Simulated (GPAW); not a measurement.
An input for GPAW 26.7.0 (PtS2 (1T monolayer)):

```python
import json
import numpy as np
from gpaw.mpi import world
from gpaw.hybrids.eigenvalues import non_self_consistent_eigenvalues

dft, vxc, vxc_hyb = non_self_consistent_eigenvalues('full.gpw', 'PBE0', 12, 16, kpt_indices=[0, 5, 6])
res = {'dft': dft[0], 'hybrid': (dft - vxc + vxc_hyb)[0]}
if world.rank == 0:
    with open('hybrid.txt', 'w') as f:
        for k, e0, e1 in zip([0, 5, 6], res['dft'], res['hybrid']):
            print(k, ' '.join(f'{x:9.4f}' for x in e0), '|', ' '.join(f'{x:9.4f}' for x in e1), file=f)

if world.rank == 0:
    with open('result.json', 'w') as f:
        json.dump(res, f, default=lambda x: x.tolist())
```

```sh
mpirun -n 16 gpaw python run.py
```

The stored states that it reads are on a 12×12×1 mesh. The cell holds 3 atoms: 1 Pt and 2 S. Cell: a = 3.507 Å, b = 3.507 Å, c = 13.900 Å, α = 90.0°, β = 90.0°, γ = 120.0°. Vacuum lies along c.

Question: How long will it take on 16 MPI ranks of Arm Neoverse V1, shared host, and how much memory?

It took 1.9 min; on shared hardware allow 58 s to 3.9 min. Peak host memory was 4.3 GiB.

[Paths, hosts, dates, memory and timing lines, banners, echoed tables and standing remarks are left out of the program output.]

[Logs are printed without paths, hosts, clocks, repeated set-up lines and the standing remarks that a program may print on its own settings, such as how far it seeks lower states.]

[Runs of the session that timed out or met a known fault of the program may be left out.]

[Hosts, paths, dates, database ids (printed as entryN), source tags and the programs' standing remarks are cut or masked in the printed files.]
